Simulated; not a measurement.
# In3GaP4 (In on 75 % of the Ga sites, one arrangement): spectral function in the small cell's zone, part 2 of 3

Wanted: the spectral function A(k,E) of In3GaP4 (In on 75 % of the Ga sites, one arrangement) along the parent's path. Spin–orbit coupling is left out of the bands unless a step names it.

DFT, LDA, plane-wave PAW, scalar-relativistic; PAW set soft_1.

So far: Starting point; Relaxation.

The structure was built from a prototype and need not be the compound's stable phase.

## Step 3: Effective bands

The supercell folds the bands of 8 small cells together. Projecting each state on the small cell's wave vectors undoes that and gives the initial-state part of what angle-resolved photoemission maps, without matrix elements.

Contents of input.yaml:

```yaml
crystal:
  lattice:
    - [0.0, 5.7645, 5.7645]
    - [5.7645, 0.0, 5.7645]
    - [5.7645, 5.7645, 0.0]
  atoms:
    - { symbol: In, position: [-0.0003842676, -0.000171165, -0.000171165] }
    - { symbol: In, position: [-0.0007431677, 0.0007431677, 0.5007431677] }
    - { symbol: In, position: [-0.0007431677, 0.5007431677, 0.0007431677] }
    - { symbol: In, position: [-0.0003842676, 0.499828835, 0.499828835] }
    - { symbol: In, position: [0.5007265975, -0.000171165, -0.000171165] }
    - { symbol: Ga, position: [0.4999056074, 9.43926e-05, 0.5000943926] }
    - { symbol: Ga, position: [0.4999056074, 0.5000943926, 9.43926e-05] }
    - { symbol: In, position: [0.5007265975, 0.499828835, 0.499828835] }
    - { symbol: P, position: [0.1247719565, 0.1252280435, 0.1252280435] }
    - { symbol: P, position: [0.1410875538, 0.1196860399, 0.6196860399] }
    - { symbol: P, position: [0.1410875538, 0.6196860399, 0.1196860399] }
    - { symbol: P, position: [0.1247719565, 0.6252280435, 0.6252280435] }
    - { symbol: P, position: [0.6150953537, 0.1349046463, 0.1349046463] }
    - { symbol: P, position: [0.6195403663, 0.1196860399, 0.6196860399] }
    - { symbol: P, position: [0.6195403663, 0.6196860399, 0.1196860399] }
    - { symbol: P, position: [0.6150953537, 0.6349046463, 0.6349046463] }
kpoints:
  mp_grid: { grid: [4, 4, 4] }
scf:
  occupations: { method: fermi_dirac, width: 0.02 }
  n_extra_bands: 20
hamiltonian:
  xc: lda
  pseudopotentials: { kind: paw, paw: { folder: soft_1 }, xc_functional: pbe }
output:
  forces: true
  stress: true
  dos:
    projected: true
    de: 0.05
    e_range: [-30, 12]
    method: { smearing: { sigma: 0.1, scheme: gaussian } }
  eigenstates:
    kpoints:
      - [0.0, 0.0, 0.0]
      - [-0.1, -0.1, -0.1]
      - [-0.2, -0.2, -0.2]
      - [-0.3, -0.3, -0.3]
      - [-0.4, -0.4, -0.4]
      - [0.5, 0.5, 0.5]
      # [... 26 more points ...]
      - [0.125, 0.125, 0.25]
      - [0.0625, 0.0625, 0.125]
    e_range: [-7.0, 6.0]
    unfold: { supercell_matrix: [[2, 0, 0], [0, 2, 0], [0, 0, 2]] }
```

Command:

```bash
$ dft run input.yaml --threads 4 --pin off --max-ram 11264MiB --backend cpu --events-out ev --progress --plain --runs-dir out
```

Numbers of over 12 decimals in the logs are rounded to 6 here.

The log of the run:

```text
[...]
Crystal: 16 atoms, lattice volume = 383.102 Å³
Basis set: ecut = 420 eV, 7583 PW (Γ)
Bands: 92, of which v1, the nominal top of the filled ones, is band 72 counted from 1 (71 counted from 0)
Symmetry: 8 space group operations
[...]
k-points: 18 of 64 (time reversal used)
[...]
SCF iter   1: F=—  HF=-45970.617256 eV  |F-HF|=—  |Δ(HF+E_count)|=         —  Δρ=3.49e-2  dr2=6.05e0  ethr=3.10e-3  ⟨swp⟩=8.3  Hψ=7936  notcnv=0  defer=19
[...]
SCF iter   9: F=-45968.734299 eV  HF=-45968.734299 eV  |F-HF|=1.41e-8  |Δ(HF+E_count)|=   4.21e-8  Δρ=3.79e-6  dr2=4.39e-8  ethr=6.94e-11  ⟨swp⟩=15.4  Hψ=9827  notcnv=0
SCF 1 converged in 9 iterations: F = -45968.734299 eV  dr2 = 4.39e-8
[...]
NSCF: frozen V_eff on 34 k-points
SCF converged after 9 iterations
Free energy (F): -45968.734299 eV
[...]
Internal energy: -45968.734299 eV  (E = F + TS)
E sigma→0 (E₀):  -45968.734299 eV
Entropy (-TS):   -0.000000 eV (-0.000 meV/atom)
Fermi energy:    7.055270 eV
[...]
--- Forces (eV/Å), atoms counted from 1 ---
  atom   1  In     0.00535692    -0.00262132    -0.00262132
  atom   2  In    -0.00265963    -0.00000000    -0.00000000
  atom   3  In    -0.00265963    -0.00000000     0.00000000
  atom   4  In     0.00535692    -0.00262132    -0.00262132
  atom   5  In     0.00535692     0.00262132     0.00262132
  atom   6  Ga     0.01379360    -0.00000000     0.00000000
  atom   7  Ga     0.01379360    -0.00000000     0.00000000
  atom   8  In     0.00535692     0.00262132     0.00262132
  atom   9  P     -0.00005935     0.00000000     0.00000000
  atom  10  P     -0.00694135     0.00435930     0.00435930
  atom  11  P     -0.00694135     0.00435930     0.00435930
  atom  12  P     -0.00005935     0.00000000     0.00000000
  atom  13  P     -0.00790536     0.00000000     0.00000000
  atom  14  P     -0.00694135    -0.00435930    -0.00435930
  atom  15  P     -0.00694135    -0.00435930    -0.00435930
  atom  16  P     -0.00790536     0.00000000     0.00000000
  max |Σ_I F_I| component: 8.24e-7 eV/Å
--- Stress (GPa, compression-positive) ---
       -1.566433      -0.000000      -0.000000
       -0.000000      -1.657172       0.030661
       -0.000000       0.030661      -1.657172
  P = ⅓ Tr σ = -1.6269 GPa (-16.269 kbar)
--- Band table (eV; the first three rows and the last of 18) ---
  k-point 0: bands = [... 68 lower, 5.9283, 6.7668, 6.7867, 6.8288, 7.2786, 7.9523, 8.0837, 8.0981, ... 16 higher]
  k-point 1: bands = [... 68 lower, 5.9108, 5.9388, 6.6026, 6.6081, 8.1172, 8.2615, 8.6620, 8.6869, ... 16 higher]
  k-point 2: bands = [... 68 lower, 6.2177, 6.2177, 6.2238, 6.2238, 8.3567, 8.3567, 9.1013, 9.1013, ... 16 higher]
  k-point 17: bands = [... 68 lower, 5.5909, 5.5909, 5.7690, 5.7690, 9.6636, 9.6636, 9.8211, 9.8211, ... 16 higher]
```

It took 73 s on 4 threads of Arm Neoverse V1, shared host; peak memory 1.6 GiB; 4.8 min of CPU time.

In the SCF lines HF is the Harris–Foulkes energy and dr2 the Hartree energy of the density residual, in eV; the loop may stop once dr2 is under the threshold and the program's other checks hold. Hψ counts applications of the Hamiltonian.

This step gave:

- pressure: -1.627 GPa
- gap on the k-mesh: 0.4498 eV
- zero of energy: valence-band maximum
- share of occupied states in no projected shell: 0.0024 of the occupied states in the window

A(k,E), total over k along the path and E. Zero: valence-band maximum.

Ten even steps from '_' (0.01 eV⁻¹) to '@' (2.92 eV⁻¹), each cell a mean:
```
::::::::==%%%%++==**::________________--::____..::==****++==
________..::++@@@@++..______________..__________....--++%%@@
____________......::----::..________::______................
____________________--==----..____::..__..::----::::..______
______........____..::----::--------::::::::..__..::::::____
....::::::::::....::..__::----++++==::....__________..::..__
::::::::....::::....______..::::::..__________________..::..
......______..--::..____________________________________::--
__________..::++##::________________________________..::--%%
......::==**##%%%%##--__________________________..::==++##%%
====++**++--::--::--**--______________________::--::::----..
++++--::..__--..__::--++--..______________..--::....--::::__
__________....______::::++==::..____..::::--..__..::..::____
__________....______......==**++++==----::..____::......____
________....__________::__..::======::..____..::::..::______
________....__________....________..--::::::--::__::..______
________::______________::__________..::----..__....________
______::________________....____________________::..________
____....__________________::..________________::..__________
__..::______________________::____________..::..____________
::::..______________________..::::::::::::::..______________
::..__________________________....::::::::..________________
```
Columns: k along the path (Å⁻¹) from 0 to 3.58 (not evenly spaced); rows upwards: E (eV) from -6.47 to 4.45.

Peaks of A(k,E) at the labelled points: for each region the eleven nearest the zero at most, each over 6 % of that point's highest, and the highest may be left out; weight and spread sum the levels within three half widths or 0.3 eV, so near peaks share levels. Peaks of the spectral function:

```csv
point,weight on,E (eV),A (1/eV),weight near the peak,rms spread of levels (eV)
L,total,-5.99,1.246,0.993,0.163
L,total,-1.09,2.444,1.917,0.117
L,total,-0.07,0.295,0.177,0.244
L,total,0.45,0.301,0.177,0.244
L,total,1.37,1.215,0.866,0.093
Γ,total,-0.03,4.568,3.55,0.2
Γ,total,1.25,0.617,0.296,0.113
Γ,total,3.85,4.374,2.746,0.017
X,total,-5.91,1.091,0.657,0.024
X,total,-2.49,2.766,1.95,0.076
X,total,1.61,1.7,1.978,0.265
X,total,1.87,1.593,1.945,0.255
U,total,-6.19,0.992,0.898,0.211
U,total,-5.79,0.759,0.983,0.283
U,total,-3.55,1.572,0.957,0
U,total,-2.09,1.478,0.961,0.086
U,total,2.01,1.2,0.976,0.167
U,total,4.33,1.428,0.972,0.105
K,total,-6.19,0.992,0.898,0.211
K,total,-5.79,0.759,0.983,0.283
K,total,-3.55,1.572,0.957,0
K,total,-2.09,1.478,0.961,0.086
K,total,2.01,1.2,0.976,0.167
K,total,4.33,1.428,0.972,0.105
```

Edge weights, by row:

```csv
state (among the solved points),E (eV),k1,k2,k3,weight
valence top,0,0,0,0,0.953
valence top,0,0.5,0.5,0.5,0.019
valence top,0,0.5,0,0,0.019
conduction bottom,0.45,0,0,0,0.763
conduction bottom,0.45,0.5,0.5,0.5,0.099
conduction bottom,0.45,0.5,0,0,0.099
conduction bottom,0.45,0,0.5,0.5,0.039
```

The DOS has structure finer than the step of the table below, so its rows give means over 1 eV, whole bins alone (the curve runs from -16.6 to 4.25 eV). Peaks (eV: height): total -14.7: 82.2, -14.1: 178; P 3p -2.8: 10.6, -1.8: 9.88, -1.5: 10.4, -1.0: 10.5; P 3s -14.3: 2.14, -11.1: 2.19, -9.9: 6.99, -9.3: 8.34; In 5p -2.8: 3.82, -1.8: 2.93, 2.7: 3.41, 3.2: 3.13; In 5s -9.9: 1.40, -5.6: 4.78, -5.2: 3.12, 3.2: 3.08.

DOS against E, zero at the valence-band maximum; means over each step; 7 of 9 lines; values in states/eV/cell:

```csv
E (eV),total,P 3p,P 3s,In 5p,In 5s,Ga 4p,Ga 4s
-16,0,0,0,0,0,0,0
-15,20.6,0.0453,0.132,0.0176,0.00412,0.00973,0.00113
-14,59.4,0.388,0.510,0.0940,0.0203,0.0246,0.00858
-13,0,0,0,0,0,0,0
-12,0.430,0.00718,0.217,0.0304,0.110,0.00816,0.0503
-11,3.50,0.129,1.68,0.538,0.551,0.172,0.308
-10,8.35,0.238,4.60,1.42,0.804,0.590,0.287
-9,3.72,0.0402,2.30,0.776,0.114,0.235,0.0320
-8,0,0,0,0,0,0,0
-7,0.0498,0.0220,0.00148,0.00252,0.00406,6.4e-4,0.0185
-6,7.51,3.38,0.324,0.449,2.05,0.170,1.06
-5,4.84,2.21,0.492,0.315,1.47,0.127,0.160
-4,2.83,1.43,0.312,0.308,0.434,0.204,0.0941
-3,10.4,6.25,0.330,2.22,0.434,0.896,0.104
-2,12.6,8.60,0.200,2.42,0.272,0.909,0.0652
-1,8.50,6.47,0.0566,1.46,0.0766,0.261,0.0175
0,1.28,1.08,0.0102,0.136,0.00515,0.0153,0.00588
1,0.666,0.0886,0.162,0.0956,0.104,0.0800,0.104
2,7.17,1.56,1.17,1.52,1.13,0.669,0.518
3,11.9,3.25,1.28,2.60,2.10,0.817,0.394
```

Simulated valence spectra by photon energy, shown to 13 eV, since a deeper line would dwarf them at some energies; the 100 % can be that line's tail at the edge; this run's widths, added to any smearing of the DOS itself: Gaussian 0.3 eV, Lorentzian 0.05 eV plus 0.05 an eV of depth. The intensity by binding energy, zero at the valence-band maximum; values in % of the maximum within 13 eV:

```csv
binding energy (eV),21.2 eV,150 eV,1486.7 eV,2150 eV,5950 eV
-1.0,0.920,2.00,0.887,0.904,1.14
-0.5,1.50,2.61,1.04,1.06,1.36
0.0,10.8,11.6,2.53,2.51,3.14
0.5,34.3,32.9,6.18,6.17,8.09
1.0,80.3,72.4,13.6,14.0,20.8
1.5,92.2,81.9,16.5,17.5,29.3
2.0,99.8,85.3,17.7,19.0,32.8
2.5,85.6,72.0,15.7,16.9,29.5
3.0,78.8,67.3,16.4,18.2,35.0
3.5,49.5,43.4,11.5,12.9,25.2
4.0,16.2,20.5,7.24,8.39,18.6
4.5,17.7,24.9,9.37,11.1,26.8
5.0,22.3,31.0,11.8,14.3,37.0
5.5,36.8,48.9,18.4,22.9,64.4
6.0,32.2,44.6,17.4,21.7,59.7
6.5,11.0,18.6,8.18,9.68,22.7
7.0,3.23,9.20,4.87,5.30,9.05
7.5,2.11,8.69,5.03,5.34,7.95
8.0,2.17,10.1,6.12,6.51,9.52
8.5,3.48,14.2,8.83,9.59,14.9
9.0,10.7,31.3,19.5,22.2,39.3
9.5,23.4,61.2,38.0,44.0,83.6
10.0,21.9,60.9,37.9,43.9,84.5
10.5,14.5,47.9,30.7,34.8,64.2
11.0,8.04,41.1,27.5,30.3,50.7
11.5,-,39.7,28.3,30.0,42.7
12.0,-,44.1,34.5,35.0,39.8
12.5,-,61.8,53.8,53.8,55.2
```

Maxima picked by a test of local sharpness, so broad peaks and shoulders can be missing; peaks within 0.45 eV of a curve's cut are left out. Valence peaks, by row:

```csv
photon energy (eV),binding energy (eV),height (% of the maximum within 13 eV),main shell,its share (%)
21.2,9.624,24.08,In 5p,46.11
21.2,5.674,38.96,P 3p,81.68
21.2,2.824,88.87,P 3p,68.77
21.2,1.974,100,P 3p,73.16
21.2,1.124,88.36,P 3p,79.14
150,14.77,1431,Ga 3d,93.97
150,9.724,63.81,P 3s,63.78
150,5.674,51.52,P 3p,63.99
150,2.824,74.75,P 3p,84.69
150,1.924,85.78,P 3p,88.64
150,1.124,78.98,P 3p,91.72
1487,14.17,832.1,In 4d,94.24
1487,9.724,39.52,P 3s,50.5
1487,5.724,19.41,In 5s,41.17
1487,2.824,17.52,P 3p,37.75
1487,1.924,17.78,P 3p,44.68
2150,14.17,832.9,In 4d,95.48
2150,9.724,45.86,P 3s,53.22
2150,5.724,24.31,In 5s,48.3
2150,2.824,19.35,P 3p,29.8
2150,1.974,19.06,P 3p,36.21
5950,14.12,826.3,In 4d,97.26
5950,9.774,88.2,P 3s,58.19
5950,5.724,69.01,In 5s,66.42
5950,2.874,36.61,In 5p,34.35
5950,1.974,32.98,In 5p,39.91
```

(Part 2 of 3 ends here.)

[Logs are printed without paths, hosts, clocks, repeated set-up lines and the standing remarks that a program may print on its own settings, such as how far it seeks lower states.]

[Hosts, paths, dates, database ids (printed as entryN), source tags and the programs' standing remarks are cut or masked in the printed files.]

[Maps of the electrostatic potential energy from the program leave out the sawtooth potential of an applied field or a dipole correction, so their vacuum need not be flat; work functions include it.]
